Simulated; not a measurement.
**Ti2CF2 MXene bilayer (AB) in a perpendicular field**

What dipole does a perpendicular field induce in the Ti2CF2 MXene bilayer (AB)? A positive field points along +c.

Method: plane-wave DFT, r2SCAN-D4, built-in PAW.

## 1. The starting structure

The cell holds 10 atoms: 4 F, 4 Ti and 2 C. Cell: a = 3.100 Å, b = 3.100 Å, c = 53.551 Å, α = 90.0°, β = 90.0°, γ = 120.0°. Regions: layer 1: Ti2CF2 MXene, 5 atoms (2 F, 2 Ti and 1 C); layer 2: Ti2CF2 MXene, 5 atoms (2 F, 2 Ti and 1 C). Vacuum lies along c.

## 2. Relaxation

The starting cell is a guess, so the in-plane lattice and the atoms are relaxed first, with the slab cut off from its images along the normal.

The input, input.yaml:

```yaml
crystal:
  lattice:
    - [3.10024, 0.0, 0.0]
    - [-1.55012, 2.6848865978, 0.0]
    - [0.0, 0.0, 53.5510018135]
  atoms:
    - { symbol: F, position: [0.3333333333, 0.6666666667, 0.3949505945] }
    - { symbol: Ti, position: [0.6666666667, 0.3333333333, 0.4120273683], spin: 1.0 }
    - { symbol: C, position: [0.0, 0.0, 0.434870491] }
    - { symbol: Ti, position: [0.3333333333, 0.6666666667, 0.4577136137], spin: 1.0 }
    - { symbol: F, position: [0.6666666667, 0.3333333333, 0.4747903876] }
    - { symbol: F, position: [0.6666666667, 0.3333333333, 0.5252096124] }
    - { symbol: Ti, position: [0.0, 0.0, 0.5422863863], spin: -1.0 }
    - { symbol: C, position: [0.3333333333, 0.6666666667, 0.565129509] }
    - { symbol: Ti, position: [0.6666666667, 0.3333333333, 0.5879726317], spin: -1.0 }
    - { symbol: F, position: [0.0, 0.0, 0.6050494055] }
  periodic: [true, true, false]
magnetization:
  spin_polarized: true
kpoints:
  mp_grid: { grid: [12, 12, 1] }
hamiltonian:
  xc: r2scan
  dispersion: d4
scf:
  occupations: { method: fermi_dirac, width: 0.05 }
  convergence: { dr2_threshold: 1.0e-09 }
relax:
  f_tol: 0.004
  max_steps: 90
  cell: {}
output:
  write_potential: true
  write_density: true
  volumetric_format: npy
```

Launch:

```
$ dft run input.yaml --threads 4 --pin off --max-ram 12288MiB --backend cpu --events-out ev --progress --plain --runs-dir out
```

Numbers of over 12 decimals in the logs are rounded to 6 here.

Log:

```text
Warning: relax.cell: scf.convergence.dr2_threshold = 1e-9 eV is looser than the 2.21432408309e-10 eV advised for a relaxation that steers and ends on the stress (1e-10 eV for each atom of the cell: 10, times the square of relax.cell.stress_2d_tol = 0.05 N/m over 21.3 Å (the atoms' height at the walk's start and 5 Å past either face), 2.353e-2 GPa, over a crystal's default 0.05). What an SCF threshold leaves in a stress goes as its square root, and in the free energy as the threshold itself, and one threshold admits the most on a small cell: [figures from the program's tests cut] Set scf.convergence.dr2_threshold to 2.21432408309e-10 eV or tighter. [rest of the remark cut]
Engine: dft, x86_64-unknown-linux-gnu
Pseudopotentials: kind: paw
Pseudopotential: F, paw, valence charge 7, recommended cutoff 500 eV (meta_gga), F.paw
Pseudopotential: Ti, paw, valence charge 12, recommended cutoff 500 eV (meta_gga), Ti.paw
Pseudopotential: C, paw, valence charge 4, recommended cutoff 500 eV (meta_gga), C.paw
Functional definition: r2SCAN
  parameter k0 = 0.174
  parameter k1 = 0.065
  parameter a1 = 4.9479
  exchange = r2scan_x(k0 = k0, k1 = k1, a1 = a1)
  correlation = r2scan_c
Crystal: 10 atoms, lattice volume = 445.747 Å³
Basis set: ecut = 500 eV, 11415 PW (Γ), exchange–correlation on 96×96×1600 points (64 copies of the dense FFT grid, shifted against one another)
Bands: 54, of which v1, the nominal top of the filled ones, is band 42 counted from 1 (41 counted from 0)
Symmetry: 6 space group operations
Space group: P3m1 (ITA 156), of the structure as read, at distance tolerance 7.6e-5 Å
Magnetic group: BNS 164.87 (UNI 1317), of the structure as read, at distance tolerance 7.6e-5 Å
k-points: 19 of 144 (time reversal used)
Non-local potential: F, projectors of the file, l = 0: 2, l = 1: 2, l = 2: 1
Non-local potential: Ti, projectors of the file, l = 0: 3, l = 1: 2, l = 2: 3, l = 3: 1
Non-local potential: C, projectors of the file, l = 0: 2, l = 1: 2, l = 2: 1
PAW form: soft (Blöchl's): semilocal exchange-correlation on the pseudo side does not see the compensation charge
PAW frozen core: F, regenerated for the run's functional (the file was generated under x = pbe(κ = 0.804, μ = 0.219515), c = pbe(β = 0.066725))
PAW frozen core: Ti, regenerated for the run's functional (the file was generated under x = pbe(κ = 0.804, μ = 0.219515), c = pbe(β = 0.066725))
PAW frozen core: C, regenerated for the run's functional (the file was generated under x = pbe(κ = 0.804, μ = 0.219515), c = pbe(β = 0.066725))
PAW one-centre angular grid: F, 302 points (default); XC on 160 Gauss nodes
PAW one-centre angular grid: Ti, 590 points (default); XC on 160 Gauss nodes
PAW one-centre angular grid: C, 302 points (default); XC on 239 of its mesh's 2573 points in the sphere
Initial density: superposition of atomic densities (neutral atoms: chi_scale 0, normalization atom)
Starting moments: Σ|m| = 4 μB on 4 of 10 sites
Starting magnetic order: antiferromagnet; an inversion exchanges its spin sublattices: spin-degenerate at every k-point
Initial wavefunctions: pseudopotential atomic-orbital guess
Functional: x = r2scan, c = r2scan; τ floored in thin density (d = 2e-4 eV/Å³)
SCF iter   1: F=—  HF=-13782.144515 eV  |F-HF|=—  |Δ(HF+E_count)|=         —  Δρ=4.11e-2 (↑4.11e-2 ↓4.10e-2)  dr2=4.76e1  dr2_τ=7.13e-1  dr2_m=6.15e-1  M=0.000 μB ∫|m|=2.067 μB  β_m=0.30  ethr=3.10e-3  ⟨swp⟩=10.2  Hψ=11771  notcnv=0  defer=2
Mixer restart at iter 1: flushing history
preconditioner: auto → LDOS  [metal: Δε(μ)=0.129 eV  Ē_g=10.489 eV  σ=0.050 eV  W_gap=0.45  n_scr=34 (ndim 8)  ℏωp=11.7 eV  f_vac=0.730  D(μ)=2.20/eV (n_scr^D=16)]
spin=Collinear: LDOS preconditioning applied to the charge; magnetization (m = ρ↑ − ρ↓) channel mixes plain (no charge-response kernel on spin).
SCF iter   2: F=—  HF=-13771.543866 eV  |F-HF|=—  |Δ(HF+E_count)|=    1.06e1  Δρ=1.90e-2 (↑1.90e-2 ↓1.90e-2)  dr2=9.26e0  dr2_τ=1.34e-1  dr2_m=2.93e-1  M=0.000 μB ∫|m|=2.017 μB  β_m=0.30  ethr=3.10e-3  ⟨swp⟩=5.0  Hψ=6143  notcnv=0  defer=66  κ⁻¹=1.0e0(r=1)
preconditioner: auto → Resta (q_TF=auto, 2.066 Å⁻¹)  ε∞=2.5  [insulator: Δε(μ)=0.117 eV  Ē_g=9.636 eV  σ=0.050 eV  W_gap=0.52  n_scr=34 (ndim 8)  ℏωp=11.7 eV  f_vac=0.734  D(μ)=3.66/eV (n_scr^D=20)  ε∞_Penn≈2.5  vacuum switching on, ρ_ref=6.7e-3 e/Å³]
spin=Collinear: Resta preconditioning applied to the charge; magnetization (m = ρ↑ − ρ↓) channel mixes plain (no charge-response kernel on spin).
SCF iter   3: F=—  HF=-13769.596199 eV  |F-HF|=—  |Δ(HF+E_count)|=    1.95e0  Δρ=9.65e-3 (↑9.62e-3 ↓9.65e-3)  dr2=5.40e-1  dr2_τ=1.67e-2  dr2_m=1.40e-1  M=-0.001 μB ∫|m|=1.688 μB  β_m=0.30  ethr=3.10e-3  ⟨swp⟩=5.5  Hψ=5937  notcnv=0  defer=51  κ⁻¹=3.6e-2(r=2)
SCF iter   4: F=—  HF=-13770.001840 eV  |F-HF|=—  |Δ(HF+E_count)|=   4.06e-1  Δρ=6.93e-3 (↑6.93e-3 ↓6.75e-3)  dr2=2.44e-1  dr2_τ=5.24e-3  dr2_m=1.01e-1  M=0.008 μB ∫|m|=1.536 μB  β_m=0.30  ethr=6.43e-4  ⟨swp⟩=4.1  Hψ=3435  notcnv=0  defer=41  κ⁻¹=3.2e-3(r=3)
SCF iter   5: F=—  HF=-13770.428699 eV  |F-HF|=—  |Δ(HF+E_count)|=         —  Δρ=7.15e-3 (↑4.29e-3 ↓7.15e-3)  dr2=1.93e0  dr2_τ=4.41e-3  dr2_m=1.19e-1  M=-0.135 μB ∫|m|=0.802 μB  β_m=0.30  ethr=2.91e-4  ⟨swp⟩=7.3  Hψ=5419  notcnv=0  defer=53  κ⁻¹=3.2e-3(r=3)
SCF iter   6: F=—  HF=-13770.672549 eV  |F-HF|=—  |Δ(HF+E_count)|=   2.44e-1  Δρ=7.91e-3 (↑7.91e-3 ↓7.79e-3)  dr2=3.10e1  dr2_τ=1.63e-2  dr2_m=1.74e-2  M=0.237 μB ∫|m|=0.656 μB  β_m=0.30  ethr=2.91e-4  ⟨swp⟩=8.3  Hψ=7088  notcnv=0  defer=135  κ⁻¹=1.3e-3(r=4)
SCF iter   7: F=—  HF=-13770.439388 eV  |F-HF|=—  |Δ(HF+E_count)|=   2.33e-1  Δρ=3.50e-3 (↑3.30e-3 ↓3.50e-3)  dr2=2.11e-2  dr2_τ=5.81e-4  dr2_m=4.45e-2  M=-0.025 μB ∫|m|=0.622 μB  β_m=0.30  ethr=2.91e-4  ⟨swp⟩=6.8  Hψ=5550  notcnv=0  defer=69  κ⁻¹=6.4e-5(r=5)
SCF iter   8: F=—  HF=-13770.447319 eV  |F-HF|=—  |Δ(HF+E_count)|=   7.93e-3  Δρ=1.53e-3 (↑1.53e-3 ↓1.45e-3)  dr2=1.02e-2  dr2_τ=1.82e-4  dr2_m=7.98e-3  M=0.008 μB ∫|m|=0.481 μB  β_m=0.30  ethr=2.52e-5  ⟨swp⟩=3.9  Hψ=5068  notcnv=0  defer=67  κ⁻¹=4.8e-5(r=6)
SCF iter   9: F=—  HF=-13770.451321 eV  |F-HF|=—  |Δ(HF+E_count)|=   4.00e-3  Δρ=8.33e-4 (↑8.33e-4 ↓8.33e-4)  dr2=2.75e-3  dr2_τ=6.92e-5  dr2_m=2.23e-3  M=-0.000 μB ∫|m|=0.393 μB  β_m=0.30  ethr=1.22e-5  ⟨swp⟩=3.2  Hψ=3457  notcnv=0  defer=65  κ⁻¹=1.7e-5(r=7)
SCF iter  10: F=—  HF=-13770.454724 eV  |F-HF|=—  |Δ(HF+E_count)|=   3.40e-3  Δρ=5.86e-4 (↑5.55e-4 ↓5.86e-4)  dr2=1.31e-3  dr2_τ=2.87e-5  dr2_m=1.26e-3  M=-0.007 μB ∫|m|=0.333 μB  β_m=0.87  ethr=3.28e-6  ⟨swp⟩=3.3  Hψ=4125  notcnv=0  defer=64  κ⁻¹=4.1e-6(r=8)
[...]
SCF iter   4: F=—  HF=-13772.929258 eV  |F-HF|=—  |Δ(HF+E_count)|=   1.40e-5  Δρ=1.52e-5 (↑1.52e-5 ↓1.52e-5)  dr2=1.42e-6  dr2_τ=1.64e-7  dr2_m=3.72e-11  M=0.000 μB ∫|m|=0.000 μB  β_m=0.47  ethr=6.52e-9  ⟨swp⟩=2.8  Hψ=4167  notcnv=0  κ⁻¹=1.5e-3(r=3)
SCF iter   5: F=—  HF=-13772.929259 eV  |F-HF|=—  |Δ(HF+E_count)|=   4.58e-7  Δρ=1.02e-5 (↑1.02e-5 ↓1.02e-5)  dr2=1.01e-6  dr2_τ=5.94e-8  dr2_m=3.03e-11  M=0.000 μB ∫|m|=0.000 μB  β_m=0.39  ethr=1.70e-9  ⟨swp⟩=1.9  Hψ=2520  notcnv=0  κ⁻¹=6.5e-4(r=4)
SCF iter   6: F=—  HF=-13772.929259 eV  |F-HF|=—  |Δ(HF+E_count)|=   1.19e-8  Δρ=1.63e-6 (↑1.63e-6 ↓1.63e-6)  dr2=3.38e-8  dr2_τ=4.15e-10  dr2_m=1.68e-11  M=0.000 μB ∫|m|=0.000 μB  β_m=1.00  ethr=1.21e-9  ⟨swp⟩=3.2  Hψ=3855  notcnv=0  κ⁻¹=5.7e-5(r=5)
SCF iter   7: F=—  HF=-13772.929259 eV  |F-HF|=—  |Δ(HF+E_count)|=   1.45e-7  Δρ=1.48e-6 (↑1.48e-6 ↓1.48e-6)  dr2=3.53e-8  dr2_τ=4.91e-10  dr2_m=1.25e-11  M=0.000 μB ∫|m|=0.000 μB  β_m=0.35  ethr=4.03e-11  ⟨swp⟩=3.1  Hψ=4297  notcnv=0  κ⁻¹=2.6e-5(r=6)
SCF iter   8: F=—  HF=-13772.929259 eV  |F-HF|=—  |Δ(HF+E_count)|=   1.76e-8  Δρ=4.23e-7 (↑4.20e-7 ↓4.23e-7)  dr2=1.79e-9  dr2_τ=3.17e-11  dr2_m=9.56e-12  M=0.000 μB ∫|m|=0.000 μB  β_m=1.00  ethr=4.03e-11  ⟨swp⟩=3.3  Hψ=4018  notcnv=0  κ⁻¹=2.9e-6(r=7)
SCF iter   9: F=—  HF=-13772.929259 eV  |F-HF|=—  |Δ(HF+E_count)|=   1.43e-8  Δρ=1.30e-7 (↑1.29e-7 ↓1.30e-7)  dr2=1.89e-10  dr2_τ=6.50e-12  dr2_m=1.98e-12  M=0.000 μB ∫|m|=0.000 μB  β_m=1.00  ethr=2.13e-12  ⟨swp⟩=3.4  Hψ=4639  notcnv=0  κ⁻¹=2.2e-7(r=8)
SCF iter  10: F=-13772.929259 eV  HF=-13772.929259 eV  |F-HF|=4.19e-9  |Δ(HF+E_count)|=  7.53e-10  Δρ=5.62e-8 (↑5.51e-8 ↓5.62e-8)  dr2=2.81e-11  dr2_τ=8.44e-13  dr2_m=1.38e-13  M=0.000 μB ∫|m|=0.000 μB  ethr=1.00e-12  ⟨swp⟩=10.0  Hψ=13844  notcnv=0
the starting moments were not kept: the SCF closed with an absolute magnetisation of 1.2e-5 μB, where they sum to 4 μB in size (4 sites). That is at most 0.1 of that sum. Measured as dr2_m measures the in/out step, that magnetisation stands 1.8e-11 eV from none, at or under the dr2_threshold of 1.0e-9 eV: it is no larger than a step whose dr2_m would equal this threshold.
SCF 9 converged in 10 iterations: F = -13772.929259 eV  dr2 = 2.81e-11
relax step   9: F+E_penalty+E_count = -13772.92925876 eV  Δ(F+E_penalty+E_count) = +4.316e-3 eV  max|allowed force component| = 2.177e-3 eV/Å  Δτ_max = 0.0000 Å  P = +0.014 N/m  Ω = 426.704 Å³  fix = [c, alpha, beta]  reactions: c +0.000 N/m  stress off target by 1.37e-2 N/m on what of the cell is left free  SCF on the basis re-selected at this cell (its energy is not comparable with the rows above)  (10 SCF iters)
basis re-selected at this cell: Δ(F+E_penalty+E_count) = +4.316e-3 eV, ΔP = +0.019 N/m vs the last step (what re-selecting the basis moved, of the pressure what is left beyond the Pulay correction that the steps carried, after the strain that the cell walked since its last selection, with what the two solves' SCF thresholds leave and, on support functions, any second-order correction that the steps lacked; it is no m [...]
WARN: The output density's exchange-correlation potential varies sharply where the density is thin. Do not read a vacuum level from v_tot or v_xc, or from such a field of the output density. On a cell that repeats whose density bears no net charge and no dipole along the vacuum's axis use v_es (v_loc + v_h of the components); under efield.dipole_correction with no amplitude use v_es + v_field, which holds any externa [...]
SCF converged after 10 iterations
Stability not checked: this state was not tested for a lower state beside it, because the mixer in use, unlike msr1, does not test its closes by its own steps (another_mixer; see scf.mixing.algorithm and scf.lower_state_search)
Magnetization: 0.0000 μB (42.0000 up, 42.0000 down)
Absolute magnetization: 0.0000 μB (∫|ρ↑−ρ↓|, with the PAW one-centre terms)
Spin contamination: 0.0000 ħ² per cell (⟨S²⟩ above its minimum at these occupations)
Per-site moments (μB) at R_I (Å): [(-7.497609981249224e-8, 0.883916), (-1.7506596082513484e-6, 0.861265), (4.010512474610359e-7, 0.861145), (-1.748580843819859e-6, 0.861145), (-7.489591069055592e-8, 0.883565), (8.227688875717475e-8, 0.883565), (2.1077978103877457e-6, 0.861145), (-4.778877430755193e-7, 0.861145), (2.1079424061709965e-6, 0.861265), (8.377614299135039e-8, 0.883916)]
Free energy (F): -13772.929259 eV
Harris-Foulkes:  -13772.929259 eV  (|F-HF|=4.19e-9)
Internal energy: -13772.895099 eV  (E = F + TS)
E sigma→0 (E₀):  -13772.912179 eV
Entropy (-TS):   -0.034160 eV (-3.416 meV/atom)
Fermi energy:    -4.620729 eV
--- Per-component energies (eV) ---
  E_band       = -2211.867942
  E_kinetic    = 2113.132554
  E_local      = -694266.551661  (includes V_loc(G=0)·N_el)
  E_nonlocal   = 369.041806
  E_hartree    = 345819.768008
  E_xc         = -790.955123
  E_vxc        = -1137.391482  (∫ρ·V_xc dr)
  E_paw        = -5238.460346  (= ΣΔE_a)
  E_vpaw       = -1007.732499  (= ΣTr[D̂ρ^β])
  E_aug_tail   = 0.004601  (compensation charges beyond the density's cutoff)
  E_vtau       = 78.093380  (kinetic-family band-sum trace: ∫τ·v_τ [+ j·A + Jᵃ·Aᵃ] dr)
  E_ewald      = 338222.867820
  E_disp       = -0.553815  (pairwise vdW)
  E_core_change = -1.188942  (= ΣΔE_core)
  E_smearing   = -0.034160  (= −TS)
  E_closure    = 0.000000  (closes the sum)
  Σ components = -13772.929259   (vs F -13772.929259, Δ=0.00e0)
--- Forces (eV/Å), atoms counted from 1 ---
  atom   1  F      0.00000000    -0.00000000     0.00052845
  atom   2  Ti     0.00000000     0.00000000     0.00135191
  atom   3  C      0.00000000     0.00000000    -0.00217711
  atom   4  Ti     0.00000000    -0.00000000     0.00118305
  atom   5  F      0.00000000     0.00000000    -0.00182839
  atom   6  F      0.00000000    -0.00000000     0.00182833
  atom   7  Ti     0.00000000     0.00000000    -0.00118337
  atom   8  C     -0.00000000    -0.00000000     0.00217718
  atom   9  Ti     0.00000000    -0.00000000    -0.00135150
  atom  10  F      0.00000000     0.00000000    -0.00052857
  max |Σ_I F_I| component: 1.33e-8 eV/Å
--- 2D stress c σ (N/m, compression-positive) ---
        0.013680      -0.000000       0.000000
       -0.000000       0.013680       0.000000
        0.000000       0.000000       0.000000
  P = ½ c Tr σ = 0.0137 N/m
--- Band table (eV; the first three rows and the last of 38) ---
  k-point 0 ↑: bands = [... 38 lower, -7.5381, -7.5381, -4.6854, -4.6854, -4.6853, -4.6853, -4.3908, -4.3794, ... 8 higher]
  k-point 1 ↑: bands = [... 38 lower, -7.5970, -7.5934, -4.8151, -4.8142, -4.5566, -4.5560, -4.3094, -4.2966, ... 8 higher]
  k-point 2 ↑: bands = [... 38 lower, -7.7140, -7.7114, -5.2014, -5.1982, -4.2122, -4.2113, -4.0385, -4.0211, ... 8 higher]
  k-point 18 ↓: bands = [... 38 lower, -8.4302, -8.4302, -4.2113, -4.2113, -3.5737, -3.5640, -3.5640, -3.5471, ... 8 higher]
  the weakly bound empty levels are not read free of the cell's end (no_gap_told)
--- Relaxed structure (8 steps of the walk, 8 accepted, 1 SCFs on fresh bases) ---
  F+E_penalty+E_count = -13772.92925876 eV   max|allowed force component| = 2.177e-3 eV/Å   (the final SCF, on the basis selected at the relaxed cell)
  cell:  # Å, volume = 426.7045 Å³
    - [3.033294, 0.0, 0]
    - [-1.516647, 2.626909, 0]
    - [0, 0, 53.5510018135]
  atoms:
    - { symbol: F, position: [0.333333, 0.666667, 0.384239] }
    - { symbol: Ti, position: [0.666667, 0.333333, 0.407298] }
    - { symbol: C, position: [-2.9928349433186616e-17, -2.2204460492583913e-17, 0.428527] }
    - { symbol: Ti, position: [0.333333, 0.666667, 0.449746] }
    - { symbol: F, position: [0.666667, 0.333333, 0.472777] }
    - { symbol: F, position: [0.666667, 0.333333, 0.527223] }
    - { symbol: Ti, position: [-2.484921968439017e-18, -2.2204460492583907e-17, 0.550254] }
    - { symbol: C, position: [0.333333, 0.666667, 0.571473] }
    - { symbol: Ti, position: [0.666667, 0.333333, 0.592702] }
    - { symbol: F, position: [2.7776801380250304e-18, -2.2204460492583904e-17, 0.615761] }
```

It took 9.4 min on 4 threads of Intel Xeon Platinum 8375C at 2.90GHz (Ice Lake), shared host; peak memory 2.5 GiB.

Step by step:

```csv
step,energy less that of the first step (eV),largest force component (eV/Å),volume (Å³)
1,0.0000,4.8528,445.75
2,-2.2417,1.0682,429.92
3,-2.4261,0.2005,421.96
4,-2.4715,0.0394,425.24
5,-2.4742,0.0403,426.75
6,-2.4750,0.0141,426.80
7,-2.4752,0.0218,426.69
8,-2.4753,0.0022,426.70
9*,-2.4710,0.0022,426.70
```

Relaxation steps marked * repeat the geometry before them on a plane-wave basis chosen anew for their cell, so energy and pressure can jump there.

Forces are held to the 6 operations that the run works with; a distortion that breaks them can't arise in this run.

```csv
cell as run,before,after,change
a (Å),3.100,3.033,-2.2 %
b (Å),3.100,3.033,-2.2 %
```

The atoms that moved most (Å, along periodic axes as changes of fractional coordinates times the final cell, across vacuum about the mean position):

```csv
atom,dx,dy,dz,length
F10,0.000,0.000,0.574,0.574
F1,0.000,0.000,-0.574,0.574
Ti7,0.000,0.000,0.427,0.427
Ti4,0.000,0.000,-0.427,0.427
C3,0.000,0.000,-0.340,0.340
C8,0.000,0.000,0.340,0.340
Ti2,0.000,0.000,-0.253,0.253
Ti9,0.000,0.000,0.253,0.253
```

This step gave:

```
energy at zero smearing : -13772.9122 eV
```

The lattice constant a goes from 3.100 to 3.033 Å.

(Part 1 of 4 ends here.)

[Logs are printed without paths, hosts, clocks, repeated set-up lines and the standing remarks that a program may print on its own settings, such as how far it seeks lower states.]

[Hosts, paths, dates, database ids (printed as entryN), source tags and the programs' standing remarks are cut or masked in the printed files.]

[Maps of the electrostatic potential energy from the program leave out the sawtooth potential of an applied field or a dipole correction, so their vacuum need not be flat; planar profiles and work functions include it.]
